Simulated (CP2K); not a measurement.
# Core excitations of cyanooxirane, part 3 of 3

Aim: the absorption lines of gas-phase cyanooxirane (C K and O K edges), atom by atom, and how they depend on functional, basis and the core-level correction.

CP2K 2026.2; core excitations of cyanooxirane by linear-response TDDFT with core-valence separation.

So far. Step 6 (GW2X correction, O K edge): Against PBEh(45%) in aug-cc-pVDZ, the leading line moves by +4.68 eV, to 534.65 eV. Step 8 (Another functional, O K edge): Against PBEh(45%) in aug-cc-pVDZ, the leading line moves by -18.96 eV, to 511.01 eV; the strength of O5's goes from 0.0405 to 0.0127, so the two may not be the same state. The next line of O5 over the strength cut lies 0.87 eV higher, against 1.17.

### Step 9. Another basis, C K edge

Level of this step: core excitations by linear-response TDDFT with core-valence separation, all-electron GAPW, PBEh(45%) (CP2K).

Changed: basis from aug-cc-pVDZ to aug-pc-1.

Input file run.inp:

```
&GLOBAL
  PROJECT mol
  RUN_TYPE ENERGY
  PRINT_LEVEL LOW
  PREFERRED_DIAG_LIBRARY SCALAPACK
&END GLOBAL
&FORCE_EVAL
  &DFT
    BASIS_SET_FILE_NAME EMSL_BASIS_SETS
    POTENTIAL_FILE_NAME POTENTIAL
    AUTO_BASIS RI_XAS MEDIUM
    CHARGE 0
    &MGRID
      CUTOFF 300
      REL_CUTOFF 50
      NGRIDS 5
    &END MGRID
    &QS
      METHOD GAPW
    &END QS
    &POISSON
      PERIODIC NONE
      PSOLVER WAVELET
    &END POISSON
    &SCF
      SCF_GUESS ATOMIC
      EPS_SCF 1.0E-07
      MAX_SCF 60
    &END SCF
    &XC
      &XC_FUNCTIONAL
        &HYB_GGA_XC_PBEH
          _BETA 0.45
        &END HYB_GGA_XC_PBEH
      &END XC_FUNCTIONAL
      &HF
        FRACTION 0.45
        &MEMORY
          MAX_MEMORY 4800
        &END MEMORY
      &END HF
    &END XC
    &XAS_TDP
      &DONOR_STATES
        DEFINE_EXCITED BY_INDEX
        ATOM_LIST 2 3 4
        STATE_TYPES 1s 1s 1s
        N_SEARCH 5
        LOCALIZE
      &END DONOR_STATES
      TAMM_DANCOFF T
      N_EXCITED 30
      GRID C 150 200
      &KERNEL
        RI_REGION 3
        &XC_FUNCTIONAL
          &HYB_GGA_XC_PBEH
            _BETA 0.45
          &END HYB_GGA_XC_PBEH
        &END XC_FUNCTIONAL
        &EXACT_EXCHANGE
          FRACTION 0.45
        &END EXACT_EXCHANGE
      &END KERNEL
    &END XAS_TDP
    &LOCALIZE
    &END LOCALIZE
  &END DFT
  &SUBSYS
    &CELL
      ABC 13 13 13
      PERIODIC NONE
    &END CELL
    &TOPOLOGY
      &CENTER_COORDINATES
      &END CENTER_COORDINATES
    &END TOPOLOGY
    &COORD
      N     2.596651   -0.355149   -0.282087
      C     1.506499    0.031541   -0.150538
      C     0.156127    0.527430    0.000422
      C    -0.990066   -0.411148    0.000743
      O    -0.521902    0.179526    1.231565
      H     0.004076    1.555653   -0.339066
      H    -0.794507   -1.480554   -0.105646
      H    -1.956877   -0.047298   -0.355392
    &END COORD
    &KIND N
      BASIS_SET aug-pc-1
      POTENTIAL ALL
    &END KIND
    &KIND C
      BASIS_SET aug-pc-1
      POTENTIAL ALL
    &END KIND
    &KIND O
      BASIS_SET aug-pc-1
      POTENTIAL ALL
    &END KIND
    &KIND H
      BASIS_SET aug-pc-1
      POTENTIAL ALL
    &END KIND
  &END SUBSYS
&END FORCE_EVAL
```

Command:

```
$ OMP_NUM_THREADS=2 cp2k.psmp -i run.inp -o run.out
```

Numbers of over 12 decimals in the logs are rounded to 6 here.

What it wrote:

```text
 [... SCF ...]
 Total energy:                                              -245.714042
 [...]
  # Start of calculations for donor state of type 1s for atom   3 of kind C
    The following localized MO(s) have been associated with the donor state(s)
    based on the overlap with the components of a minimal STO basis:
                                             Spin   MO index     overlap(sum)
                                                1          3          0.99183
[...]
Mulliken population analysis retricted to the associated MO(s) yields:
                                                  Spin  MO index     charge
                                                     1         5      0.992
    Calculations done:
    First singlet XAS excitation energy (eV):                281.903755
  !===========================================================================!
  !     End of TDDFPT driven X-rays absorption spectroscopy calculations      !
  !===========================================================================!
 ENERGY| Total FORCE_EVAL ( QS ) energy [hartree]           -245.714042
```

It took 53 s on 2 threads of Arm Neoverse V2, shared host; peak memory 1.5 GiB.

Against PBEh(45%) in aug-cc-pVDZ, the leading lines move by -0.28 eV (C2, to 281.90), -0.27 eV (C3, to 284.45) and -0.26 eV (C4, to 284.18); the strength of C2's goes from 0.0468 to 0.0496.

```csv
atom,energy (eV),states,"strength, one atom"
C2 (bonded to C and N),281.90,1,0.0496
,282.15,1,0.0566
,286.14,1,0.0026
,286.21,1,0.0024
"C3 (bonded to 2 C, O and H)",284.45,1,0.0346
,285.92,1,0.0127
,286.62,1,0.0047
,287.40,1,0.0162
"C4 (bonded to C, O and 2 H)",284.18,1,0.0518
,285.38,1,0.0139
,285.73,1,0.0046
,286.34,1,0.0247
```

### Step 10. Another basis, O K edge

Changed: basis from aug-cc-pVDZ to 6-31G*.

Input file run.inp:

```
&GLOBAL
  PROJECT mol
  RUN_TYPE ENERGY
  PRINT_LEVEL LOW
  PREFERRED_DIAG_LIBRARY SCALAPACK
&END GLOBAL
&FORCE_EVAL
  &DFT
    BASIS_SET_FILE_NAME EMSL_BASIS_SETS
    POTENTIAL_FILE_NAME POTENTIAL
    AUTO_BASIS RI_XAS MEDIUM
    CHARGE 0
    &MGRID
      CUTOFF 300
      REL_CUTOFF 50
      NGRIDS 5
    &END MGRID
    &QS
      METHOD GAPW
    &END QS
    &POISSON
      PERIODIC NONE
      PSOLVER WAVELET
    &END POISSON
    &SCF
      SCF_GUESS ATOMIC
      EPS_SCF 1.0E-07
      MAX_SCF 60
    &END SCF
    &XC
      &XC_FUNCTIONAL
        &HYB_GGA_XC_PBEH
          _BETA 0.45
        &END HYB_GGA_XC_PBEH
      &END XC_FUNCTIONAL
      &HF
        FRACTION 0.45
        &MEMORY
          MAX_MEMORY 4800
        &END MEMORY
      &END HF
    &END XC
    &XAS_TDP
      &DONOR_STATES
        DEFINE_EXCITED BY_INDEX
        ATOM_LIST 5
        STATE_TYPES 1s
        N_SEARCH 5
        LOCALIZE
      &END DONOR_STATES
      TAMM_DANCOFF T
      N_EXCITED 30
      GRID O 150 200
      &KERNEL
        RI_REGION 3
        &XC_FUNCTIONAL
          &HYB_GGA_XC_PBEH
            _BETA 0.45
          &END HYB_GGA_XC_PBEH
        &END XC_FUNCTIONAL
        &EXACT_EXCHANGE
          FRACTION 0.45
        &END EXACT_EXCHANGE
      &END KERNEL
    &END XAS_TDP
    &LOCALIZE
    &END LOCALIZE
  &END DFT
  &SUBSYS
    &CELL
      ABC 13 13 13
      PERIODIC NONE
    &END CELL
    &TOPOLOGY
      &CENTER_COORDINATES
      &END CENTER_COORDINATES
    &END TOPOLOGY
    &COORD
      N     2.596651   -0.355149   -0.282087
      C     1.506499    0.031541   -0.150538
      C     0.156127    0.527430    0.000422
      C    -0.990066   -0.411148    0.000743
      O    -0.521902    0.179526    1.231565
      H     0.004076    1.555653   -0.339066
      H    -0.794507   -1.480554   -0.105646
      H    -1.956877   -0.047298   -0.355392
    &END COORD
    &KIND N
      BASIS_SET 6-31G*
      POTENTIAL ALL
    &END KIND
    &KIND C
      BASIS_SET 6-31G*
      POTENTIAL ALL
    &END KIND
    &KIND O
      BASIS_SET 6-31G*
      POTENTIAL ALL
    &END KIND
    &KIND H
      BASIS_SET 6-31G*
      POTENTIAL ALL
    &END KIND
  &END SUBSYS
&END FORCE_EVAL
```

What it wrote:

```text
 [... SCF ...]
 Total energy:                                              -245.745278
 [...]
  # Start of calculations for donor state of type 1s for atom   5 of kind O
    The following localized MO(s) have been associated with the donor state(s)
    based on the overlap with the components of a minimal STO basis:
                                             Spin   MO index     overlap(sum)
                                                1          1          0.99872
    The next best overlap for spin 1 is 0.00000 for MO with index    1
    Mulliken population analysis retricted to the associated MO(s) yields:
                                                  Spin  MO index     charge
                                                     1         1      0.999
    Calculations done:
    First singlet XAS excitation energy (eV):                529.897266
  !===========================================================================!
  !     End of TDDFPT driven X-rays absorption spectroscopy calculations      !
  !===========================================================================!
 ENERGY| Total FORCE_EVAL ( QS ) energy [hartree]           -245.745278
```

It took 30 s on 2 threads; peak memory 1.2 GiB.

Against PBEh(45%) in aug-cc-pVDZ, the leading line moves by -0.07 eV, to 529.90 eV. The next line of O5 over the strength cut lies 1.35 eV higher, against 1.17.

```csv
atom,energy (eV),states,"strength, one atom"
O5 (bonded to 2 C),529.90,1,0.0414
,531.25,1,0.0430
,533.31,1,0.0031
,535.21,1,0.0063
```

### Step 11. The C K edge level by level

```csv
level,exact exchange (%),C2 (eV),C3 (eV),C4 (eV)
PBE,0,269.33,270.89,270.18
PBEh(45%),45,282.18,284.72,284.44
PBEh(45%) + GW2X,45,288.84,290.82,290.74
```

Leading lines.

### Step 12. The O K edge level by level

```csv
level,exact exchange (%),O5 (eV)
PBE,0,511.01
PBEh(45%),45,529.97
PBEh(45%) + GW2X,45,534.65
```

Leading lines.

### Step 13. Results

```json
{
  "C 1s ionisation energy, PBEh(45%) + GW2X": "C2 294.27, C3 295.33 and C4 294.82 eV",
  "O 1s ionisation energy, PBEh(45%) + GW2X": "O5 539.39 eV",
  "C K edge, leading lines, PBEh(45%) + GW2X": "C2 288.84 eV, C3 290.82 eV and C4 290.74 eV",
  "O K edge, leading lines, PBEh(45%) + GW2X": "O5 534.65 eV"
}
```

At the C K edge the leading line of C2 moves from 269.3 eV (PBE) to 282.2 eV (PBEh(45%)); with GW2X it lies at 288.8 eV (PBEh(45%)). At PBEh(45%) + GW2X the leading lines run from C2 (bonded to C and N) to C3 (bonded to 2 C, O and H) over 1.98 eV. At the O K edge the leading line of O5 moves from 511.0 eV (PBE) to 530.0 eV (PBEh(45%)); with GW2X it lies at 534.6 eV (PBEh(45%)). Lines are vertical, at one geometry, with no vibrational structure. GW2X ionisation energies and lines can be off by 1 to 2 eV either way, and a good line position may hide errors that cancel. These values hold no scalar relativity, about 0.1 eV for C 1s. Rydberg lines, and the discretised continuum above threshold, depend on the basis and the box.

[Banner, clock and machine lines of the logs are left out without a mark of their own.]

[Logs are printed without paths, hosts, clocks, repeated set-up lines and the standing remarks that a program may print on its own settings, such as how far it seeks lower states.]

[Hosts, paths, dates, database ids (printed as entryN), source tags and the programs' standing remarks are cut or masked in the printed files.]
